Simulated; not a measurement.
# RhI3 bilayer (AB) in a perpendicular field, part 2 of 4

Wanted: the out-of-plane response of the RhI3 bilayer (AB). A positive field points along +c.

Plane-wave DFT, PBE-D3(BJ), built-in PAW.

So far. Step 2 (Relaxation): The lattice constant a goes from 6.976 to 6.784 Å.

### 3. Atoms held, field 0, start network

A sawtooth potential applies the field, turning back in the middle of the vacuum. With the dipole correction the typed value is the field outside the slab. The induced dipole is small, so the SCF threshold is tight.

The cell differs from the one that the last finished run ended in (c 50.363 → 27.376 Å).

input.yaml reads:

```yaml
crystal:
  lattice:
    - [6.7835048231, 0.0, 0.0]
    - [-3.3917524115, 5.8746875035, 0.0]
    - [0.0, 0.0, 27.3757969924]
  atoms:
    - { symbol: I, position: [0.6471053915, -0.0012208806, 0.3287575519] }
    - { symbol: I, position: [0.0012208806, 0.6483262721, 0.3287575519] }
    - { symbol: I, position: [0.3516737279, 0.3528946085, 0.3287575519] }
    - { symbol: Rh, position: [0.3333333333, 0.6666666667, 0.384524584] }
    - { symbol: Rh, position: [0.6666666667, 0.3333333333, 0.3838732131] }
    - { symbol: I, position: [0.3503518357, 0.0017808943, 0.439041789] }
    - { symbol: I, position: [-0.0017808943, 0.3485709413, 0.439041789] }
    - { symbol: I, position: [0.6514290587, 0.6496481643, 0.439041789] }
    - { symbol: I, position: [0.316314831, 0.331552439, 0.560958211] }
    - { symbol: I, position: [0.668447561, 0.984762392, 0.560958211] }
    - { symbol: I, position: [0.015237608, 0.683685169, 0.560958211] }
    - { symbol: Rh, position: [0.0, 0.0, 0.6161267869] }
    - { symbol: Rh, position: [0.3333333333, 0.6666666667, 0.615475416] }
    - { symbol: I, position: [0.0195612752, 0.3345542139, 0.6712424481] }
    - { symbol: I, position: [0.6654457861, 0.6850070612, 0.6712424481] }
    - { symbol: I, position: [0.3149929388, 0.9804387248, 0.6712424481] }
kpoints:
  mp_grid: { grid: [6, 6, 1] }
  band_path:
    path: [[0, 0, 0], [0.5, 0, 0], [0.33333333, 0.33333333, 0], [0, 0, 0]]
    npoints: 16
hamiltonian:
  xc: pbe
  dispersion: d3bj
scf:
  occupations: { method: fermi_dirac, width: 0.05 }
  convergence: { dr2_threshold: 1.0e-10 }
efield:
  axis: 3
  dipole_correction: true
  ramp_position: 0.97
  ramp_width: 0.06
  amplitude: 0
output:
  dos: { projected: true, e_range: [-6, 5] }
  bader: true
  write_potential: true
  write_density: true
  volumetric_format: npy
  elf: true
```

Run with:

```sh
> dft run input.yaml --threads 8 --pin off --max-ram 12288MiB --backend cpu --events-out ev --progress --plain --runs-dir out
```

Numbers of over 12 decimals in the logs are rounded to 6 here.

The program printed:

```text
[...]
Crystal: 16 atoms, lattice volume = 1090.952 Å³
Basis set: ecut = 420 eV, 21367 PW (Γ)
Bands: 164, of which v1, the nominal top of the filled ones, is band 136 counted from 1 (135 counted from 0)
Symmetry: 3 space group operations
k-points: 8 of 36 (time reversal used)
[...]
SCF iter   1: F=—  HF=-115775.839344 eV  |F-HF|=—  |Δ(HF+E_count)|=         —  Δρ=1.60e-3  dr2=2.37e-2  ethr=1.77e-3  p=0.000 e·Å  D=2.00e-13 V/Å  ΔV_dip=-0.00 eV  dr2_dipole=9.46e-10  V_vac-E_F(+/−)=5.06/5.06 eV  ⟨swp⟩=8.5  Hψ=5789  notcnv=0  defer=87
efield: sawtooth ramp at fractional position 0.9700 (set: `efield.ramp_position`, or a place that a band, a saddle search or an elastic batch's reference lends), width 0.0600; the density the first Hamiltonian is built on has a dipole p = 0.000 e·Å; the dipole correction subtracts the counter field D = 2.00e-13 V/Å, which shifts the + side's vacuum level by -0.00 eV against the − side's; the planar-averaged density in the ramp window peaks in size at 6.4e-6 e/Å³
[...]
SCF iter   2: F=—  HF=-115775.846795 eV  |F-HF|=—  |Δ(HF+E_count)|=   7.45e-3  Δρ=7.91e-4  dr2=1.60e-2  ethr=8.71e-6  p=0.000 e·Å  D=3.69e-6 V/Å  ΔV_dip=-0.00 eV  dr2_dipole=2.08e-12  V_vac-E_F(+/−)=4.96/4.96 eV  ⟨swp⟩=3.2  Hψ=2503  notcnv=0  defer=115
[...]
SCF iter  15: F=-115775.847277 eV  HF=-115775.847277 eV  |F-HF|=0.00e0  |Δ(HF+E_count)|=  4.37e-11  Δρ=2.18e-8  dr2=2.61e-11  ethr=1.00e-12  p=0.000 e·Å  D=4.42e-8 V/Å  ΔV_dip=-0.00 eV  dr2_dipole=8.09e-13  V_vac-E_F(+/−)=4.90/4.90 eV  ⟨swp⟩=16.6  Hψ=6116  notcnv=0
SCF 1 converged in 15 iterations: F = -115775.847277 eV  dr2 = 2.61e-11
[...]
NSCF: frozen V_eff on 49 k-points
efield: sawtooth ramp at fractional position 0.9700 (kept from the solve that this one continues, or follows in the run), width 0.0600; the density the first Hamiltonian is built on has a dipole p = 0.000 e·Å; the dipole correction subtracts the counter field D = 4.42e-8 V/Å, which shifts the + side's vacuum level by -0.00 eV against the − side's; the planar-averaged density in the ramp window peaks in size at 7.9e-6 e/Å³
WARN: The output density's exchange-correlation potential varies sharply where the density is thin. Do not read a vacuum level from v_tot or v_xc, or from such a field of the output density. On a cell that repeats whose density bears no net charge and no dipole along the vacuum's axis use v_es (v_loc + v_h of the components); under efield.dipole_correction with no amplitude use v_es + v_field, which holds any externa [...]
SCF converged after 15 iterations
Free energy (F): -115775.847277 eV
[...]
Internal energy: -115775.847247 eV  (E = F + TS)
E sigma→0 (E₀):  -115775.847262 eV
Entropy (-TS):   -0.000030 eV (-0.002 meV/atom)
Fermi energy:    1.447994 eV
Dipole field:    D = -0.000000 V/Å  (p = -0.000003 e·Å, saw-weighted, corrected)
Work function:   Φ+ = 4.9013 eV   Φ− = 4.9013 eV
Levels:          The Fermi level and band energies are counted from a zero that moves with the ramp; work functions are not
[...]
--- Band table (eV; the first three rows and the last of 8) ---
  k-point 0: bands = [... 132 lower, 0.6759, 0.6759, 0.7350, 0.7350, 1.9963, 1.9963, 2.2066, 2.2066, ... 24 higher]
  k-point 1: bands = [... 132 lower, 0.6065, 0.7492, 0.7864, 0.7958, 2.0030, 2.0483, 2.2107, 2.2240, ... 24 higher]
  k-point 2: bands = [... 132 lower, 0.4907, 0.6949, 0.8209, 0.8891, 2.0186, 2.1414, 2.2200, 2.2809, ... 24 higher]
  k-point 7: bands = [... 132 lower, 0.5594, 0.6597, 0.6597, 0.8243, 2.1110, 2.1110, 2.3018, 2.4060, ... 24 higher]
--- Bader charges: 16 sites ---
  site symbol  charge [e]  shift [e]
     0      I     -0.0711     0.0016
     1      I     -0.0711     0.0016
     2      I     -0.0711     0.0016
     3     Rh      0.2022     0.0049
     4     Rh      0.1962     0.0049
     5      I     -0.0617     0.0016
     6      I     -0.0617     0.0016
     7      I     -0.0617     0.0016
     8      I     -0.0617     0.0016
     9      I     -0.0617     0.0016
    10      I     -0.0617     0.0016
    11     Rh      0.1962     0.0049
    12     Rh      0.2022     0.0049
    13      I     -0.0711     0.0016
    14      I     -0.0711     0.0016
    15      I     -0.0711     0.0016
  estimated error of the sums over rays = 4.3e-4 e
```

It took 1.8 min on 8 threads of AMD EPYC 7B13 (Zen 3), shared host; peak memory 9.8 GiB; 14 min of CPU time.

Numbers from this step:

| Quantity | Value |
| --- | --- |
| dipole along the normal | -2.86e-6 e·Å |
| gap along the path | 1.072 eV |
| smallest direct gap along the path | 1.127 eV |
| ionisation energy, upper face | 5.425 eV |
| electron affinity, upper face | 4.353 eV |
| gap, the smaller of path and mesh | 1.072 eV |

Running mean over a fixed 2.7 Å (it still follows the layers) of the planar mean; the ramp of the sawtooth is left out. The electron's electrostatic potential energy less the Fermi level by z:

```tsv
z (Å)	electron's electrostatic potential energy less the Fermi level (eV)
3.5	4.90
4.0	4.90
4.5	4.90
5.0	4.90
5.5	4.89
6.0	4.84
6.5	4.63
7.0	3.84
7.5	2.53
8.0	1.20
8.5	-0.316
9.0	-1.98
9.5	-3.48
10.0	-3.98
10.5	-4.16
11.0	-4.02
11.5	-3.59
12.0	-2.17
12.5	-0.533
13.0	0.706
13.5	1.02
14.0	1.02
14.5	0.457
15.0	-0.909
15.5	-2.59
16.0	-3.78
16.5	-4.07
17.0	-4.14
17.5	-3.91
18.0	-3.19
18.5	-1.55
19.0	0.0703
19.5	1.55
20.0	2.85
20.5	4.12
21.0	4.72
21.5	4.86
22.0	4.89
22.5	4.90
23.0	4.90
23.5	4.90
24.0	4.90
```

The density of states has structure finer than the step of the table below, so its rows give means over 0.25 eV, whole bins alone (the curve runs from -6 to 2.52 eV). Peaks (eV: height): -4.920: 43.7, -4.760: 41.1, -4.570: 79.9, -2.420: 43.2, -1.230: 54.1, -0.650: 51.9, 0.670: 53.5.

The density of states by energy, zero at the Fermi level of the run, which the smearing sets inside the gap; means over each step:

energy (eV), density of states (states/eV a cell) and a bar:
```
    -5.75        0.0 
    -5.50       13.1 #############
    -5.25        7.8 ########
    -5.00       14.5 ##############
    -4.75       23.5 #######################
    -4.50       30.3 ##############################
    -4.25       26.4 ##########################
    -4.00       16.1 ################
    -3.75       10.2 ##########
    -3.50       15.6 ###############
    -3.25       15.0 ###############
    -3.00       13.5 #############
    -2.75       14.1 ##############
    -2.50       19.8 ####################
    -2.25       20.8 #####################
    -2.00       23.3 #######################
    -1.75       14.9 ###############
    -1.50       21.1 #####################
    -1.25       26.3 ##########################
    -1.00       23.8 ########################
    -0.75       17.4 #################
    -0.50        7.5 #######
    -0.25        0.0 
     0.00        0.0 
     0.25        0.0 
     0.50        8.9 #########
     0.75       23.7 #######################
     1.00       24.7 ########################
     1.25        5.3 #####
     1.50        0.0
```

Projected DOS per atom over height of the atomic layer and energy from the Fermi level. Layers: I3 Rh2 I3 I3 Rh2 I3 from below.

Values in states/eV, 22 rows by 6 columns, each cell a mean:
```
0.00 0.00 0.00 0.00 0.00 0.00
0.00 0.00 0.00 0.00 0.00 0.00
0.00 0.00 0.00 0.00 0.00 0.00
0.62 1.16 0.62 0.62 1.16 0.62
1.19 2.60 1.21 1.21 2.60 1.19
0.16 0.36 0.15 0.15 0.36 0.16
0.00 0.00 0.00 0.00 0.00 0.00
0.07 0.14 0.12 0.12 0.14 0.07
0.94 1.49 1.06 1.06 1.49 0.94
1.55 3.10 1.28 1.28 3.10 1.55
1.05 1.92 0.94 0.94 1.92 1.05
0.97 1.94 0.94 0.94 1.94 0.97
1.24 2.08 1.22 1.22 2.08 1.24
0.73 1.01 0.70 0.70 1.01 0.73
0.76 1.29 0.77 0.77 1.29 0.76
0.83 1.38 0.85 0.85 1.38 0.83
0.67 0.94 0.69 0.69 0.94 0.67
1.41 2.44 1.26 1.26 2.44 1.41
1.72 2.56 1.55 1.55 2.56 1.72
0.60 0.91 0.98 0.98 0.91 0.60
0.60 0.64 0.73 0.73 0.64 0.60
0.00 0.00 0.00 0.00 0.00 0.00
```
Columns: height of the atomic layer (Å) from 9 to 18.4 (not evenly spaced); rows upwards: energy from the Fermi level (eV) from -5.96 to 2.5.

Electronic bands along the path, in eV, zero at the Fermi level of the run, which the smearing sets inside the gap:

```tsv
point	band 133	band 134	band 135	band 136	band 137	band 138	band 139	band 140
Γ	-0.77	-0.77	-0.71	-0.71	0.55	0.55	0.76	0.76
halfway	-0.92	-0.69	-0.64	-0.60	0.56	0.66	0.77	0.80
M	-0.98	-0.89	-0.61	-0.52	0.63	0.69	0.75	0.81
halfway	-0.96	-0.87	-0.64	-0.58	0.63	0.69	0.81	0.89
K	-0.89	-0.79	-0.79	-0.62	0.66	0.66	0.85	0.96
halfway	-0.91	-0.69	-0.66	-0.61	0.57	0.67	0.71	0.81
Γ	-0.77	-0.77	-0.71	-0.71	0.55	0.55	0.76	0.76
```

Valence density in the ca plane at fractional y = 0.667, with atoms of I and Rh within 0.2 Å of it. It is the smooth field of the valence electrons, not physical close to the nuclei.

Values in e/Å³, 10 rows by 16 columns, each cell a mean:
```
 0  0  0  0  0  0  1  5  1  0  0  0  0  4  2  0
 0  0  0  0  0  0  0  0  0  0  0  0  0  0  0  0
 0  0  0  0  0  0  0  0  0  1  5  1  0  0  0  0
 0  0  0  0  0  0  0  0  0  1 11  1  0  0  0  0
 0  0  0  0  0  0  0  0  0  0  1  0  0  0  0  0
 0  0  0  0  0  0  0  0  2  2  0  0  0  0  1  3
 0  0  0  0  0  0  0  0  6  7  0  0  0  0  2 10
 0  0  0  0  0  0  0  0  2  3  0  0  0  0  1  3
 0  0  0  0  0  0  0  1  0  0  0  0  0  1  1  0
 0  0  0  0  0  0  1 11  1  0  0  0  0  8  4  0
```
Columns run along c (16.0 Å, from fractional 0.06 to 0.65 of the cell), rows up along a (6.8 Å). Atoms in or near the plane, at fractional coordinates: I at (0.33, 0.00), Rh at (0.38, 0.33), I at (0.44, 0.65), I at (0.56, 0.02), Rh at (0.62, 0.33).

Electrostatic potential energy in the ca plane at fractional y = 0.667, with atoms of I and Rh within 0.2 Å of it. With pseudopotentials it is smooth inside the atoms' cores, unlike the true potential.

Ten even steps from '0' (-41 eV) to '9' (6 eV), each cell a mean:
```
55885589999999999757974799999999999999999999
75555799999999999864546899999999999999999999
98778999998889999987678999988889999999999999
99999999875557999999999999865568999999999999
99999999756755899999999998657656999999999999
99999998659985799999999998579965899999999999
99999998658975799999999998569955899999999999
99999999755656899999999998646557999999999999
99999988876568999999999888765578999999999999
99998743578899999999998534788899999999999999
99997200058999999999984000279999999999999999
99996000038999999999982000079999999999999999
99997100048999999999983000179999999999999999
99988411379999999999986211589999999999999999
98777777889999999987777767899999999999999999
75555789999999999865556889999999999999999999
65885589999999999756864799999999999999999999
56997589999999999758994699999999999999999999
```
Columns run along c (16.0 Å, from fractional 0.30 to 0.88 of the cell; values clipped at the 3rd and 97th percentile), rows up along a (6.8 Å). Atoms in or near the plane, at fractional coordinates: I at (0.33, 0.00), Rh at (0.38, 0.33), I at (0.44, 0.65), I at (0.56, 0.02), Rh at (0.62, 0.33), I at (0.67, 0.67).

ELF in the ca plane at fractional y = 0.667, with atoms of I and Rh within 0.2 Å of it. It is the smooth field of the valence electrons, not physical close to the nuclei.

Ten even steps from '0' (0.00) to '9' (0.81), each cell a mean:
```
86436772000000017975347751000000000000000000
88777851123331004887678731123321000000000000
78888621367776301578887412477776420000000000
34554213687788720135653114887788752100000000
00110015775468861001110027765578974200000000
00000015763347971000000037743368985310000000
00000015763347971000000036742368986310000000
00111114776578951000111126765679985210000000
01111223477778730001112223677789863100000000
01122365235665300001123553246665320000000000
00123688632221000001125887422211000000000000
00124899863100000001137999742100000000000000
01123689852110000001235899732100000000000000
34443357632110000134432477422100000000000000
77776434322110002577775334221110000000000000
98767742211110004887677632111110000000000000
86435762100000017985346741000000000000000000
85334763000000028973426751000000000000000000
```
Columns run along c (16.0 Å, from fractional 0.30 to 0.88 of the cell), rows up along a (6.8 Å). Atoms in or near the plane, at fractional coordinates: I at (0.33, 0.00), Rh at (0.38, 0.33), I at (0.44, 0.65), I at (0.56, 0.02), Rh at (0.62, 0.33), I at (0.67, 0.67).

The gap is 1.07 eV, with the valence edge 5.42 eV and the conduction edge 4.35 eV under the upper vacuum level. Spin-orbit coupling, left out in this run, matters for the bands of elements this heavy.

### 4. Atoms held, field 0.03 V/Å

input.yaml, as its differences from that of step 3:

```diff
@@ -38,6 +38,4 @@
   ramp_width: 0.06
-  amplitude: 0
+  amplitude: 0.03
 output:
-  dos: { projected: true, e_range: [-6, 5] }
-  bader: true
   write_potential: true
@@ -45,2 +43 @@
   volumetric_format: npy
-  elf: true
```

The program printed:

```text
[...]
Crystal: 16 atoms, lattice volume = 1090.952 Å³
Basis set: ecut = 420 eV, 21367 PW (Γ)
Bands: 164, of which v1, the nominal top of the filled ones, is band 136 counted from 1 (135 counted from 0)
Symmetry: 3 space group operations
k-points: 8 of 36 (time reversal used)
[...]
k-point 0: bands = [... 132 lower, 0.6740, 0.6740, 0.7368, 0.7368, 1.9958, 1.9958, 2.2071, 2.2071, ... 24 higher]
  k-point 1: bands = [... 132 lower, 0.6062, 0.7465, 0.7890, 0.7962, 2.0024, 2.0476, 2.2109, 2.2246, ... 24 higher]
  k-point 2: bands = [... 132 lower, 0.4913, 0.6948, 0.8203, 0.8900, 2.0181, 2.1407, 2.2199, 2.2784, ... 24 higher]
  k-point 7: bands = [... 132 lower, 0.5606, 0.6511, 0.6686, 0.8245, 2.1069, 2.1145, 2.3009, 2.4035, ... 24 higher]
[key lines of the parts left out:]
SCF converged after 19 iterations
Free energy (F): -115775.848371 eV
Fermi energy:    1.447998 eV
Dipole field:    D = 0.012095 V/Å  (p = 0.072918 e·Å, saw-weighted, corrected)
```

The job ended after 100 s (8 threads; peak memory 9.4 GiB; 13 min of CPU time).

The dipole is 0.0729 e·Å, and the gap 1.071 eV.

### 5. Single point, field -0.03 V/Å

input.yaml, as its differences from that of step 4:

```diff
@@ -38,3 +38,3 @@
   ramp_width: 0.06
-  amplitude: 0.03
+  amplitude: -0.03
 output:
```

The program printed:

```text
[...]
Crystal: 16 atoms, lattice volume = 1090.952 Å³
Basis set: ecut = 420 eV, 21367 PW (Γ)
Bands: 164, of which v1, the nominal top of the filled ones, is band 136 counted from 1 (135 counted from 0)
Symmetry: 3 space group operations
k-points: 8 of 36 (time reversal used)
[...]
k-point 0: bands = [... 132 lower, 0.6740, 0.6740, 0.7368, 0.7368, 1.9958, 1.9958, 2.2071, 2.2071, ... 24 higher]
  k-point 1: bands = [... 132 lower, 0.6062, 0.7465, 0.7890, 0.7962, 2.0024, 2.0476, 2.2109, 2.2246, ... 24 higher]
  k-point 2: bands = [... 132 lower, 0.4913, 0.6948, 0.8203, 0.8900, 2.0181, 2.1407, 2.2199, 2.2784, ... 24 higher]
  k-point 7: bands = [... 132 lower, 0.5606, 0.6511, 0.6686, 0.8245, 2.1069, 2.1145, 2.3009, 2.4035, ... 24 higher]
[key lines of the parts left out:]
SCF converged after 19 iterations
Free energy (F): -115775.848371 eV
Fermi energy:    1.447998 eV
Dipole field:    D = -0.012095 V/Å  (p = -0.072918 e·Å, saw-weighted, corrected)
```

The job ended after 100 s (8 threads; peak memory 9.4 GiB).

The dipole is -0.0729 e·Å, and the gap 1.071 eV.

### 6. Single point, field 0.15 V/Å

input.yaml, as its differences from that of step 5:

```diff
@@ -36,5 +36,5 @@
   dipole_correction: true
-  ramp_position: 0.97
-  ramp_width: 0.06
-  amplitude: -0.03
+  ramp_position: 0.9668
+  ramp_width: 0.0665
+  amplitude: 0.15
 output:
```

The program printed:

```text
[...]
Crystal: 16 atoms, lattice volume = 1090.952 Å³
Basis set: ecut = 420 eV, 21367 PW (Γ)
Bands: 164, of which v1, the nominal top of the filled ones, is band 136 counted from 1 (135 counted from 0)
Symmetry: 3 space group operations
k-points: 8 of 36 (time reversal used)
[...]
k-point 0: bands = [... 132 lower, 0.6439, 0.6439, 0.7653, 0.7653, 1.9830, 1.9830, 2.2172, 2.2172, ... 24 higher]
  k-point 1: bands = [... 132 lower, 0.5994, 0.7121, 0.8041, 0.8228, 1.9897, 2.0335, 2.2171, 2.2364, ... 24 higher]
  k-point 2: bands = [... 132 lower, 0.5044, 0.6909, 0.8102, 0.9075, 2.0068, 2.1250, 2.2121, 2.2637, ... 24 higher]
  k-point 7: bands = [... 132 lower, 0.5825, 0.6181, 0.7049, 0.8296, 2.0836, 2.1197, 2.2829, 2.3990, ... 24 higher]
[key lines of the parts left out:]
SCF converged after 18 iterations
Free energy (F): -115775.874622 eV
Fermi energy:    1.447822 eV
Dipole field:    D = 0.060483 V/Å  (p = 0.364652 e·Å, saw-weighted, corrected)
```

It took 100 s on 8 threads; peak memory 9.4 GiB; 13 min of CPU time.

The dipole is 0.365 e·Å, and the gap 1.046 eV.

### 7. Single point, field 0.25 V/Å

input.yaml, as its differences from that of step 6:

```diff
@@ -38,3 +38,3 @@
   ramp_width: 0.0665
-  amplitude: 0.15
+  amplitude: 0.25
 output:
```

The program printed:

```text
[...]
Crystal: 16 atoms, lattice volume = 1090.952 Å³
Basis set: ecut = 420 eV, 21367 PW (Γ)
Bands: 164, of which v1, the nominal top of the filled ones, is band 136 counted from 1 (135 counted from 0)
Symmetry: 3 space group operations
k-points: 8 of 36 (time reversal used)
[...]
k-point 0: bands = [... 132 lower, 0.6104, 0.6104, 0.7961, 0.7961, 1.9623, 1.9623, 2.2331, 2.2331, ... 24 higher]
  k-point 1: bands = [... 132 lower, 0.5888, 0.6784, 0.8183, 0.8546, 1.9692, 2.0110, 2.2261, 2.2526, ... 24 higher]
  k-point 2: bands = [... 132 lower, 0.5233, 0.6829, 0.8018, 0.9306, 1.9879, 2.1016, 2.1890, 2.2616, ... 24 higher]
  k-point 7: bands = [... 132 lower, 0.5939, 0.6077, 0.7360, 0.8387, 2.0584, 2.1133, 2.2565, 2.4029, ... 24 higher]
[key lines of the parts left out:]
SCF converged after 18 iterations
Free energy (F): -115775.923252 eV
Fermi energy:    1.447130 eV
Dipole field:    D = 0.100844 V/Å  (p = 0.607985 e·Å, saw-weighted, corrected)
```

Run time: 1.7 min. Hardware: 8 threads; peak memory 9.4 GiB; 13 min of CPU time.

The dipole is 0.608 e·Å, and the gap 1.007 eV.

### 8. Single point, field -0.25 V/Å

input.yaml, as its differences from that of step 7:

```diff
@@ -38,4 +38,6 @@
   ramp_width: 0.0665
-  amplitude: 0.25
+  amplitude: -0.25
 output:
+  dos: { projected: true, e_range: [-6, 5] }
+  bader: true
   write_potential: true
@@ -43 +45,2 @@
   volumetric_format: npy
+  elf: true
```

The program printed:

```text
[...]
Crystal: 16 atoms, lattice volume = 1090.952 Å³
Basis set: ecut = 420 eV, 21367 PW (Γ)
Bands: 164, of which v1, the nominal top of the filled ones, is band 136 counted from 1 (135 counted from 0)
Symmetry: 3 space group operations
k-points: 8 of 36 (time reversal used)
[...]
1      I     -0.0541     0.0016
     2      I     -0.0541     0.0016
     3     Rh      0.2022     0.0049
     4     Rh      0.1971     0.0049
     5      I     -0.0684     0.0016
     6      I     -0.0684     0.0016
     7      I     -0.0684     0.0016
[...]
12     Rh      0.2019     0.0049
    13      I     -0.0881     0.0016
    14      I     -0.0881     0.0016
    15      I     -0.0881     0.0016
  estimated error of the sums over rays = 4.0e-4 e
[key lines of the parts left out:]
SCF converged after 19 iterations
Free energy (F): -115775.923251 eV
Fermi energy:    1.447538 eV
Dipole field:    D = -0.100844 V/Å  (p = -0.607986 e·Å, saw-weighted, corrected)
```

It took 2 min on 8 threads; peak memory 9.8 GiB.

The dipole is -0.608 e·Å, and the gap 1.007 eV.

(Continued in part 3 of 4.)

[Logs are printed without paths, hosts, clocks, repeated set-up lines and the standing remarks that a program may print on its own settings, such as how far it seeks lower states.]

[Hosts, paths, dates, database ids (printed as entryN), source tags and the programs' standing remarks are cut or masked in the printed files.]

[Maps of the electrostatic potential energy from the program leave out the sawtooth potential of an applied field or a dipole correction, so their vacuum need not be flat; planar profiles and work functions include it.]

[The density of states shown here was stored with 400 of the rows of the run's finer table, so its peaks can read low, often by over a quarter, or be missed, and its means over a window can be off by a tenth or more.]
